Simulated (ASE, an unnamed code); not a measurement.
**C(110) slab, H on the bottom face (120 atoms): support functions against a reference**

Aim: test how closely localised support functions follow the reference on C(110) slab, H on the bottom face (120 atoms), and at what cost. A setting counts as converged where the r.m.s. difference of forces stays under 1 % of the r.m.s. force.

Method: Kohn-Sham DFT, LDA, PAW (set soft_2), plane waves, in the unnamed code.

## Step 1: Starting point

The cell holds 120 atoms: 90 C and 30 H. Its edges and angles: a = 12.611 Å, b = 10.701 Å, c = 15.412 Å, α = 90.0°, β = 90.0°, γ = 90.0°. It derives from C (diamond-structure). Diamond-structure C (a = 3.567 Å), (110) slab of 3 atomic planes, 5 x 3 surface cells, H on the broken bonds of the bottom face, 12 Å of vacuum; displaced by a Gaussian of 0.02 Å. Regions: slab, 90 atoms (90 C); hydrogen, 30 atoms (30 H). Vacuum lies along c.

Limits known from the start: Beside vacuum, support functions can miss their usual error bounds without a warning. The main run has no spin polarisation, so any moments at edges, vacancies or dangling bonds can't form in it. The Brillouin zone is sampled at Γ only, in a cell whose shortest periodic width is 11 Å.

## Step 2: Plane-wave single point

This run is the reference for what follows, at a cutoff of 420 eV.

Input file input.yaml:

```yaml
crystal:
  lattice:
    - [12.61125, 0.0, 0.0]
    - [0.0, 10.701, 0.0]
    - [0.0, 0.0, 15.41223]
  atoms:
    - { symbol: C, position: [0.90047, 0.16544, 0.44672] }
    - { symbol: C, position: [0.99961, 0.08516, 0.44683] }
    - { symbol: C, position: [0.00217, 0.99974, 0.52846] }
    - { symbol: C, position: [0.89902, 0.25417, 0.52898] }
    - { symbol: C, position: [0.9023, 0.16843, 0.61108] }
    - { symbol: C, position: [0.99946, 0.08842, 0.61188] }
    - { symbol: C, position: [0.10217, 0.16836, 0.44729] }
    - { symbol: C, position: [0.20177, 0.08247, 0.44573] }
    - { symbol: C, position: [0.19832, 0.00317, 0.52955] }
    - { symbol: C, position: [0.10297, 0.25095, 0.53039] }
    - { symbol: C, position: [0.10086, 0.16945, 0.61153] }
    - { symbol: C, position: [0.1974, 0.08155, 0.60957] }
    - { symbol: C, position: [0.89936, 0.50099, 0.44588] }
    - { symbol: C, position: [0.00103, 0.41191, 0.4488] }
    - { symbol: C, position: [0.99908, 0.33135, 0.53105] }
    - { symbol: C, position: [0.9023, 0.58524, 0.53123] }
    - { symbol: C, position: [0.89824, 0.49744, 0.61184] }
    - { symbol: C, position: [0.99448, 0.41753, 0.61139] }
    - { symbol: C, position: [0.29832, 0.16978, 0.4444] }
    - { symbol: C, position: [0.39793, 0.08318, 0.44573] }
    - { symbol: C, position: [0.39746, 0.99951, 0.53037] }
    - { symbol: C, position: [0.30018, 0.2527, 0.5286] }
    - { symbol: C, position: [0.29795, 0.17216, 0.61147] }
    - { symbol: C, position: [0.40253, 0.08404, 0.61343] }
    - { symbol: C, position: [0.10051, 0.50141, 0.44924] }
    - { symbol: C, position: [0.20003, 0.41578, 0.44664] }
    - { symbol: C, position: [0.20192, 0.33337, 0.52923] }
    - { symbol: C, position: [0.0959, 0.58366, 0.53125] }
    - { symbol: C, position: [0.10223, 0.50351, 0.60902] }
    - { symbol: C, position: [0.19773, 0.41671, 0.61245] }
    - { symbol: C, position: [0.89993, 0.8341, 0.44847] }
    - { symbol: C, position: [0.00173, 0.74864, 0.44564] }
    - { symbol: C, position: [0.00058, 0.66582, 0.52814] }
    - { symbol: C, position: [0.89976, 0.91756, 0.52685] }
    - { symbol: C, position: [0.90307, 0.83128, 0.60976] }
    - { symbol: C, position: [0.99825, 0.75119, 0.61202] }
    - { symbol: C, position: [0.50085, 0.16823, 0.44517] }
    - { symbol: C, position: [0.59942, 0.08355, 0.44495] }
    - { symbol: C, position: [0.60111, 0.00214, 0.52933] }
    - { symbol: C, position: [0.50104, 0.24968, 0.52694] }
    - { symbol: C, position: [0.49747, 0.1673, 0.61055] }
    - { symbol: C, position: [0.60304, 0.08171, 0.61123] }
    - { symbol: C, position: [0.30126, 0.50241, 0.44862] }
    - { symbol: C, position: [0.39949, 0.42019, 0.44672] }
    - { symbol: C, position: [0.40021, 0.33452, 0.53012] }
    - { symbol: C, position: [0.29938, 0.58266, 0.53001] }
    - { symbol: C, position: [0.29885, 0.50138, 0.60932] }
    - { symbol: C, position: [0.40067, 0.41773, 0.61162] }
    - { symbol: C, position: [0.10075, 0.83396, 0.44595] }
    - { symbol: C, position: [0.20254, 0.75369, 0.44558] }
    - { symbol: C, position: [0.19735, 0.66656, 0.52795] }
    - { symbol: C, position: [0.10156, 0.9159, 0.53101] }
    - { symbol: C, position: [0.10041, 0.83482, 0.6099] }
    - { symbol: C, position: [0.19986, 0.75397, 0.6114] }
    - { symbol: C, position: [0.70143, 0.16876, 0.44657] }
    - { symbol: C, position: [0.79786, 0.08417, 0.44683] }
    - { symbol: C, position: [0.79965, 0.00362, 0.52924] }
    - { symbol: C, position: [0.69985, 0.24954, 0.52747] }
    - { symbol: C, position: [0.70107, 0.168, 0.61139] }
    - { symbol: C, position: [0.79978, 0.08185, 0.61066] }
    - { symbol: C, position: [0.50146, 0.50047, 0.44715] }
    - { symbol: C, position: [0.59941, 0.41932, 0.44799] }
    - { symbol: C, position: [0.5981, 0.33272, 0.53071] }
    - { symbol: C, position: [0.50098, 0.58435, 0.52786] }
    - { symbol: C, position: [0.50007, 0.49908, 0.60823] }
    - { symbol: C, position: [0.60022, 0.41509, 0.61142] }
    - { symbol: C, position: [0.29899, 0.83608, 0.44778] }
    - { symbol: C, position: [0.39848, 0.7496, 0.44545] }
    - { symbol: C, position: [0.40101, 0.66717, 0.52893] }
    - { symbol: C, position: [0.3026, 0.91836, 0.5303] }
    - { symbol: C, position: [0.29732, 0.83317, 0.60969] }
    - { symbol: C, position: [0.3967, 0.75379, 0.6107] }
    - { symbol: C, position: [0.69901, 0.49918, 0.44516] }
    - { symbol: C, position: [0.7999, 0.41513, 0.44634] }
    - { symbol: C, position: [0.80002, 0.33442, 0.5272] }
    - { symbol: C, position: [0.70383, 0.58506, 0.53124] }
    - { symbol: C, position: [0.69754, 0.50712, 0.6111] }
    - { symbol: C, position: [0.80123, 0.41478, 0.61117] }
    [... 36 atom lines left out ...]
    - { symbol: H, position: [0.69675, 0.55719, 0.39097] }
    - { symbol: H, position: [0.79844, 0.35767, 0.38845] }
    - { symbol: H, position: [0.49945, 0.89151, 0.38727] }
    - { symbol: H, position: [0.6, 0.69288, 0.39061] }
    - { symbol: H, position: [0.69696, 0.89142, 0.39001] }
    - { symbol: H, position: [0.79995, 0.69629, 0.38937] }
kpoints:
  mp_grid: { grid: [1, 1, 1] }
hamiltonian:
  xc: lda
scf:
  occupations: { method: fermi_dirac, width: 0.05 }
output:
  forces: true
  populations: true
  dos:
    method: { smearing: { sigma: 0.15 } }
    de: 0.1
    projected:
      site_lists:
        C: [C]
        H: [H]
        hydrogen: [90, 91, 92, 93, 94, 95, 96, 97, 98, 99, 100, 101, 102, 103, 104, 105, 106, 107, 108, 109, 110, 111, 112, 113, 114, 115, 116, 117, 118, 119]
  eigenvalues: true
  write_density: true
  write_potential: true
  volumetric_format: npy
```

Command:

```
$ dft run input.yaml --threads 8 --pin off --max-ram 15872MiB --backend cpu --events-out ev --progress --plain --runs-dir out
```

The log of the run:

```text
Engine: dft, aarch64-unknown-linux-gnu
Pseudopotentials: kind: paw
Pseudopotential: C, paw, valence charge 4, recommended cutoff 420 eV (normal), C.paw
Pseudopotential: H, paw, valence charge 1, recommended cutoff 420 eV (normal), H.paw
[... 3 lines on functional and potentials left out ...]
Crystal: 120 atoms, lattice volume = 2079.926 Å³
Basis set: ecut = 420 eV, 40631 PW (Γ)
Bands: 315, of which v1, the nominal top of the filled ones, is band 195 counted from 1 (194 counted from 0)
Symmetry: 1 space group operations
Space group: P1 (ITA 1), of the structure as read, at distance tolerance 1.3e-4 Å
k-points: 1
[... 6 lines on functional and potentials left out ...]
Initial density: superposition of atomic densities (neutral atoms: chi_scale 0, normalization atom), corrected by the library's trained network
Initial wavefunctions: pseudopotential atomic-orbital guess
Functional: x = slater, c = lda
SCF iter   1: F=—  HF=-22276.755255 eV  |F-HF|=—  |Δ(HF+E_count)|=         —  Δρ=1.00e-2  dr2=8.64e0  ethr=1.77e-3  ⟨swp⟩=7.0  Hψ=1636  notcnv=0  defer=90
preconditioner: auto → Resta (q_TF=auto, 2.064 Å⁻¹)  ε∞=2.2  [insulator: Δε(μ)=0.469 eV  Ē_g=14.510 eV  σ=0.050 eV  W_gap=0.98  n_scr=304 (ndim 8)  ℏωp=16.1 eV  f_vac=0.590  D(μ)=1.00/eV (n_scr^D=0)  ε∞_Penn≈2.2  vacuum switching on, ρ_ref=1.5e-2 e/Å³]
SCF iter   2: F=—  HF=-22275.459979 eV  |F-HF|=—  |Δ(HF+E_count)|=    1.30e0  Δρ=7.73e-3  dr2=3.06e0  ethr=1.77e-3  ⟨swp⟩=2.0  Hψ=449  notcnv=0  defer=100
SCF iter   3: F=—  HF=-22275.522940 eV  |F-HF|=—  |Δ(HF+E_count)|=   6.30e-2  Δρ=8.42e-3  dr2=5.19e0  ethr=7.84e-4  ⟨swp⟩=2.0  Hψ=394  notcnv=0  defer=100
SCF iter   4: F=—  HF=-22275.156440 eV  |F-HF|=—  |Δ(HF+E_count)|=   3.66e-1  Δρ=3.06e-3  dr2=4.35e-1  ethr=7.84e-4  ⟨swp⟩=2.0  Hψ=212  notcnv=0  defer=100
SCF iter   5: F=—  HF=-22275.188111 eV  |F-HF|=—  |Δ(HF+E_count)|=   3.17e-2  Δρ=3.60e-3  dr2=8.12e-1  ethr=1.11e-4  ⟨swp⟩=2.0  Hψ=291  notcnv=0  defer=104
SCF iter   6: F=—  HF=-22275.130332 eV  |F-HF|=—  |Δ(HF+E_count)|=   5.78e-2  Δρ=8.57e-4  dr2=2.84e-2  ethr=1.11e-4  ⟨swp⟩=2.0  Hψ=228  notcnv=0  defer=104
SCF iter   7: F=—  HF=-22275.129003 eV  |F-HF|=—  |Δ(HF+E_count)|=   1.33e-3  Δρ=4.51e-4  dr2=8.36e-3  ethr=7.27e-6  ⟨swp⟩=2.0  Hψ=367  notcnv=0  defer=104
SCF iter   8: F=—  HF=-22275.128807 eV  |F-HF|=—  |Δ(HF+E_count)|=   1.96e-4  Δρ=3.38e-4  dr2=4.67e-3  ethr=2.14e-6  ⟨swp⟩=2.0  Hψ=364  notcnv=0  defer=104
SCF iter   9: F=—  HF=-22275.128531 eV  |F-HF|=—  |Δ(HF+E_count)|=   2.76e-4  Δρ=1.44e-4  dr2=6.64e-4  ethr=1.20e-6  ⟨swp⟩=1.0  Hψ=211  notcnv=0  defer=104
SCF iter  10: F=—  HF=-22275.128595 eV  |F-HF|=—  |Δ(HF+E_count)|=   6.45e-5  Δρ=9.50e-5  dr2=4.36e-4  ethr=1.70e-7  ⟨swp⟩=2.0  Hψ=396  notcnv=0  defer=104
SCF iter  11: F=—  HF=-22275.128615 eV  |F-HF|=—  |Δ(HF+E_count)|=   2.00e-5  Δρ=6.18e-5  dr2=1.98e-4  ethr=1.12e-7  ⟨swp⟩=2.0  Hψ=228  notcnv=0  defer=104
SCF iter  12: F=—  HF=-22275.128591 eV  |F-HF|=—  |Δ(HF+E_count)|=   2.45e-5  Δρ=3.71e-5  dr2=3.73e-5  ethr=5.07e-8  ⟨swp⟩=1.0  Hψ=211  notcnv=0  defer=104
SCF iter  13: F=—  HF=-22275.129825 eV  |F-HF|=—  |Δ(HF+E_count)|=   1.23e-3  Δρ=2.37e-5  dr2=2.18e-5  ethr=9.57e-9  ⟨swp⟩=2.0  Hψ=397  notcnv=0  defer=104
SCF iter  14: F=—  HF=-22275.129827 eV  |F-HF|=—  |Δ(HF+E_count)|=   2.08e-6  Δρ=1.09e-5  dr2=2.49e-6  ethr=5.59e-9  ⟨swp⟩=2.0  Hψ=212  notcnv=0  defer=104
SCF iter  15: F=—  HF=-22275.129828 eV  |F-HF|=—  |Δ(HF+E_count)|=   8.35e-7  Δρ=5.54e-6  dr2=6.10e-7  ethr=6.38e-10  ⟨swp⟩=3.0  Hψ=383  notcnv=0  defer=104
SCF iter  16: F=—  HF=-22275.129828 eV  |F-HF|=—  |Δ(HF+E_count)|=   2.17e-7  Δρ=3.89e-6  dr2=6.16e-7  ethr=1.56e-10  ⟨swp⟩=3.0  Hψ=400  notcnv=0  defer=104
SCF iter  17: F=-22275.129828 eV  HF=-22275.129828 eV  |F-HF|=4.22e-8  |Δ(HF+E_count)|=   3.32e-8  Δρ=1.95e-6  dr2=9.85e-8  ethr=2.56e-11  ⟨swp⟩=32.0  Hψ=4117  notcnv=0
SCF 1 converged in 17 iterations: F = -22275.129828 eV  dr2 = 9.85e-8
  greatest PAW one-centre occupation: 0.650 electrons in one spin orbital (limit 2), on the C atom at site 7 (counted from 0), in its partial waves of l = 0
WARN: The output density's exchange-correlation potential varies sharply where the density is thin. Do not read a vacuum level from v_tot or v_xc, or from such a field of the output density. On a cell that repeats whose density bears no net charge and no dipole along the vacuum's axis use v_es (v_loc + v_h of the components); [...]
SCF converged after 17 iterations
Free energy (F): -22275.129828 eV
Harris-Foulkes:  -22275.129828 eV  (|F-HF|=4.22e-8)
Internal energy: -22275.123621 eV  (E = F + TS)
E sigma→0 (E₀):  -22275.126724 eV
Entropy (-TS):   -0.006207 eV (-0.052 meV/atom)
Fermi energy:    0.095699 eV
--- Per-component energies (eV) ---
  E_band       = -3245.369480
  E_kinetic    = 8513.709234
  E_local      = -146120.860624  (includes V_loc(G=0)·N_el)
  E_nonlocal   = 2541.432059
  E_hartree    = 69075.559132
  E_xc         = -4532.707540
  E_vxc        = -5652.757467  (∫ρ·V_xc dr)
  E_paw        = -8257.678633  (= ΣΔE_a)
  E_vpaw       = -677.980398  (= ΣTr[D̂ρ^β])
  E_aug_tail   = -0.039495  (compensation charges beyond the density's cutoff)
  E_ewald      = 56499.807320
  E_core_change = 5.654925  (= ΣΔE_core)
  E_smearing   = -0.006207  (= −TS)
  E_closure    = 0.000000  (closes the sum)
  Σ components = -22275.129828   (vs F -22275.129828, Δ=0.00e0)
--- Forces (eV/Å), atoms counted from 1 ---
  atom   1  C     -0.54448861    -0.94052437     1.13396425
  atom   2  C      1.09174079     0.92911707     0.64815368
  atom   3  C     -0.95368220    -0.74159416     1.42903808
  atom   4  C      0.39334579    -0.87271526     0.97566001
  atom   5  C     -1.03241312    -4.59452394    -1.78057428
  atom   6  C      0.40506260     3.88980647    -2.12503407
  atom   7  C     -0.66170695    -2.13301668     0.88367941
  atom   8  C     -0.98369580     4.33241091     3.45344364
  atom   9  C      1.36870385    -2.41664565     0.44565586
  atom  10  C     -0.88493237     1.00007192     0.72645144
  atom  11  C     -0.30025342    -5.08920975    -1.56903455
  atom  12  C      0.76683423     5.94826634    -0.65227046
  atom  13  C      0.50510328    -2.05094008     1.22844281
  atom  14  C     -0.35923755     4.30346773     1.13293513
[...]
atom 119  H      0.08012485     0.96642230    -1.62408413
  atom 120  H      0.12041373    -1.35967252    -1.73350635
  max |Σ_I F_I| component: 1.74e-3 eV/Å
--- Band table (eV) ---
  k-point 0: bands = ["-19.9917", "-19.2838", "-19.2541", "-19.0421", [... 299 levels ...], "8.7859", "8.8691", "8.8828", "8.9000", "8.9266", "8.9650", "8.9698", "9.0291", "9.0652", "9.0826", "9.1014", "9.1040"]
--- Löwdin populations: 120 sites ---
  site symbol       q [e]
     0      C      4.1339
     1      C      4.1272
     2      C      3.9492
[...]
119      H      0.8144
  spilling = 0.006748 (of n_electrons = 390.000000)
```

Run time: 20 s. Hardware: 8 threads of Arm Neoverse V1, shared host; peak memory 1.9 GiB.

The program notes that the exchange-correlation potential is rough where the density is thin.

The run gave:

| Property | Result |
| --- | --- |
| free energy | -22275.1298 eV |
| free energy per atom | -185.6261 eV/atom |
| SCF cycles | 17 |
| r.m.s. force component | 1.86 eV/Å |
| longest force | 6.514 eV/Å |
| Fermi energy | 0.0957 eV |
| gap (highest filled to lowest empty level) | 0.611 eV |
| spilling of the projection | 0.006748 |

Neighbours are counted within 1.85 Å (C-C), 1.34 Å (C-H).

Length of the force by element and coordination:

| element | coordination | atoms | mean length of the force (eV/Å) | spread | least | most |
| --- | --- | --- | --- | --- | --- | --- |
| C | all | 90 | 3.35 | 1.45 | 0.891 | 6.51 |
| C | 3 | 30 | 4.93 | 0.690 | 3.66 | 6.51 |
| C | 4 | 60 | 2.56 | 1.01 | 0.891 | 5.63 |
| H | all | 30 | 1.05 | 0.738 | 0.120 | 3.37 |

Löwdin charges by element and coordination (they lack the spilled electrons, 0.022 e an atom on average):

| element | coordination | atoms | mean charge (e) | spread | least | most |
| --- | --- | --- | --- | --- | --- | --- |
| C | all | 90 | -0.0277 | 0.0791 | -0.155 | 0.0547 |
| C | 3 | 30 | 0.0065 | 0.0111 | -0.0145 | 0.03 |
| C | 4 | 60 | -0.0448 | 0.0919 | -0.155 | 0.0547 |
| H | all | 30 | 0.171 | 0.0097 | 0.152 | 0.193 |

By region:

| region | atoms | mean length of the force (eV/Å) |
| --- | --- | --- |
| slab | 90 | 3.35 |
| hydrogen | 30 | 1.05 |

Density of states as counts of states in windows of 1 eV (from the Fermi level), total and the larger projections:

| from (eV) | to (eV) | total | C p | C s | H s | hydrogen |
| --- | --- | --- | --- | --- | --- | --- |
| -18 | -17 | 4.0 | 1.6 | 2.2 | 0.1 | 0.1 |
| -17 | -16 | 15.6 | 5.5 | 9.3 | 0.8 | 0.8 |
| -16 | -15 | 20.5 | 7.2 | 12.2 | 1.0 | 1.0 |
| -15 | -14 | 11.1 | 3.8 | 6.7 | 0.5 | 0.5 |
| -14 | -13 | 15.7 | 6.6 | 8.2 | 0.8 | 0.8 |
| -13 | -12 | 7.5 | 4.1 | 3.2 | 0.2 | 0.2 |
| -12 | -11 | 23.1 | 13.9 | 6.9 | 2.0 | 2.0 |
| -11 | -10 | 22.1 | 12.2 | 7.9 | 1.9 | 1.9 |
| -10 | -9 | 16.6 | 11.8 | 3.8 | 0.8 | 0.8 |
| -9 | -8 | 22.5 | 16.9 | 3.1 | 2.4 | 2.4 |
| -8 | -7 | 32.4 | 26.5 | 3.3 | 2.5 | 2.5 |
| -7 | -6 | 28.1 | 22.4 | 2.3 | 3.3 | 3.3 |
| -6 | -5 | 44.9 | 39.1 | 3.1 | 2.5 | 2.5 |
| -5 | -4 | 44.4 | 40.3 | 1.2 | 2.7 | 2.7 |
| -4 | -3 | 18.6 | 15.9 | 1.1 | 1.6 | 1.6 |
| -3 | -2 | 11.7 | 11.2 | 0.2 | 0.3 | 0.3 |
| -2 | -1 | 9.6 | 8.8 | 0.7 | 0.1 | 0.1 |
| -1 | 0 | 23.7 | 21.4 | 1.7 | 0.4 | 0.4 |
| 0 | 1 | 24.0 | 19.9 | 3.3 | 0.5 | 0.5 |
| 1 | 2 | 4.7 | 3.8 | 0.5 | 0.2 | 0.2 |
| 2 | 3 | 6.9 | 2.2 | 0.7 | 1.6 | 1.6 |
| 3 | 4 | 7.0 | 1.1 | 0.7 | 1.8 | 1.8 |
| 4 | 5 | 12.4 | 2.2 | 2.0 | 2.2 | 2.2 |

Between -21 and -18 eV lie 18 more states.

The levels nearest the highest filled one (over half full), pooled over k-points and spins:

| level less the highest filled one (eV) | occupation |
| --- | --- |
| -0.190 | 2 |
| -0.152 | 2 |
| -0.142 | 2 |
| -0.0826 | 2.00 |
| -0.0433 | 2.00 |
| 0 | 2.00 |
| 0.611 | 0.004 |
| 0.639 | 0.002 |
| 0.698 | 0.001 |
| 0.737 | 0 |
| 0.820 | 0 |
| 0.855 | 0 |

Planar average of the electrostatic potential energy along the normal, with the Fermi level as zero, after a running mean with a triangular window 4 Å wide at its base:

| height (Å) | potential energy (eV) |
| --- | --- |
| 0.0 | 4.62 |
| 0.4 | 4.48 |
| 0.9 | 4.34 |
| 1.3 | 4.20 |
| 1.7 | 4.05 |
| 2.1 | 3.91 |
| 2.6 | 3.77 |
| 3.0 | 3.62 |
| 3.4 | 3.46 |
| 4.0 | 3.06 |
| 4.4 | 2.46 |
| 4.9 | 1.33 |
| 5.3 | -0.44 |
| 5.7 | -2.54 |
| 6.1 | -4.90 |
| 6.6 | -7.33 |
| 7.0 | -9.09 |
| 7.4 | -10.03 |
| 7.8 | -10.77 |
| 8.3 | -10.71 |
| 8.7 | -9.54 |
| 9.1 | -7.97 |
| 9.6 | -5.86 |
| 10.0 | -2.85 |
| 10.4 | 0.10 |
| 10.8 | 2.38 |
| 11.3 | 4.14 |
| 11.8 | 5.38 |
| 12.3 | 5.54 |
| 12.7 | 5.48 |
| 13.1 | 5.36 |
| 13.6 | 5.23 |
| 14.0 | 5.09 |
| 14.4 | 4.95 |
| 14.8 | 4.81 |
| 15.3 | 4.67 |

Valence density in the cb plane at fractional x = 0.001, with atoms of C and H within 0.2 Å of it. It is the smooth field of the valence electrons, not physical close to the nuclei.

Values in e/Å³, 13 rows by 16 columns, each cell a mean:
```
0.0 0.0 0.0 0.0 0.0 0.0 0.2 0.3 1.1 0.3 0.1 0.0 0.0 0.0 0.0 0.0
0.0 0.0 0.0 0.0 0.0 0.0 0.1 0.2 0.2 0.2 0.1 0.0 0.0 0.0 0.0 0.0
0.0 0.0 0.0 0.0 0.0 0.0 0.5 1.0 0.2 0.9 0.6 0.0 0.0 0.0 0.0 0.0
0.0 0.0 0.0 0.0 0.0 0.1 1.4 1.6 1.2 1.4 0.8 0.0 0.0 0.0 0.0 0.0
0.0 0.0 0.0 0.0 0.0 0.1 0.5 0.5 1.5 0.6 0.1 0.0 0.0 0.0 0.0 0.0
0.0 0.0 0.0 0.0 0.0 0.0 0.1 0.1 0.4 0.2 0.1 0.0 0.0 0.0 0.0 0.0
0.0 0.0 0.0 0.0 0.0 0.0 0.3 0.6 0.2 0.6 0.4 0.0 0.0 0.0 0.0 0.0
0.0 0.0 0.0 0.0 0.0 0.1 1.1 1.6 0.8 1.4 0.8 0.0 0.0 0.0 0.0 0.0
0.0 0.0 0.0 0.0 0.0 0.1 1.0 0.9 1.7 1.0 0.3 0.0 0.0 0.0 0.0 0.0
0.0 0.0 0.0 0.0 0.0 0.0 0.1 0.2 0.7 0.2 0.1 0.0 0.0 0.0 0.0 0.0
0.0 0.0 0.0 0.0 0.0 0.0 0.2 0.3 0.1 0.4 0.2 0.0 0.0 0.0 0.0 0.0
0.0 0.0 0.0 0.0 0.0 0.1 0.8 1.4 0.4 1.2 0.8 0.0 0.0 0.0 0.0 0.0
0.0 0.0 0.0 0.0 0.0 0.2 1.3 1.3 1.5 1.2 0.5 0.0 0.0 0.0 0.0 0.0
```
Columns run along c (15.4 Å), rows up along b (10.7 Å). Atoms in or near the plane, at fractional coordinates: C at (0.45, 0.09), C at (0.53, 0.00), C at (0.61, 0.09), C at (0.45, 0.41), C at (0.53, 0.33), C at (0.61, 0.42), C at (0.45, 0.75), C at (0.53, 0.67), C at (0.61, 0.75), H at (0.39, 0.02), H at (0.39, 0.36), H at (0.39, 0.69).

Electrostatic potential energy in the cb plane at fractional x = 0.001, with atoms of C and H within 0.2 Å of it. With pseudopotentials it is smooth inside the atoms' cores, unlike the true potential.

Ten even steps from '0' (-52 eV) to '9' (6 eV), each cell a mean:
```
99999999999999998889872027999999999999999999
99999999999999999999987778999999999999999999
99999999999999999999999999999999999999999999
99999999999999999998899999889999999999999999
99999999999999999874578997546899999999999999
99999999999999999830048885002799999999999999
99999999999999997430155455114899999999999999
99999999999999985167760016778999999999999999
99999999999999998889872027999999999999999999
99999999999999999999987778999999999999999999
99999999999999999999999899999999999999999999
99999999999999999998899999889999999999999999
99999999999999999975578997547999999999999999
99999999999999999840038885002899999999999999
99999999999999997430046455114899999999999999
99999999999999986156661005778999999999999999
99999999999999998889872016999999999999999999
99999999999999999999987678999999999999999999
99999999999999999999999999999999999999999999
99999999999999999998899999889999999999999999
99999999999999999874478987436899999999999999
99999999999999999830038885002799999999999999
99999999999999997441155456214899999999999999
99999999999999985167761006888999999999999999
```
Columns run along c (15.4 Å; values clipped at the 3rd and 97th percentile), rows up along b (10.7 Å). Atoms in or near the plane, at fractional coordinates: C at (0.45, 0.09), C at (0.53, 0.00), C at (0.61, 0.09), C at (0.45, 0.41), C at (0.53, 0.33), C at (0.61, 0.42), C at (0.45, 0.75), C at (0.53, 0.67), C at (0.61, 0.75), H at (0.39, 0.02), H at (0.39, 0.36), H at (0.39, 0.69).

Mean Löwdin charges: C -0.03, H +0.17 e (they miss 0.67 % of the electrons, so they add up to more than the cell's charge). Charges this small depend on the projection, at times even in sign. The largest share in the top eV of filled states is C p (91 % of the projected weight), and in the lowest eV of empty states C p (84 % of the projected weight). The potential slopes across the vacuum by 0.33 eV/Å: the slab bears a dipole, and with periodic images along the normal there is no flat vacuum level to read.

(Continued in part 2 of 2.)

[Logs are printed without paths, hosts, clocks, repeated set-up lines and the standing remarks that a program may print on its own settings, such as how far it seeks lower states.]

[Hosts, paths, dates, database ids (printed as entryN), source tags and the programs' standing remarks are cut or masked in the printed files.]
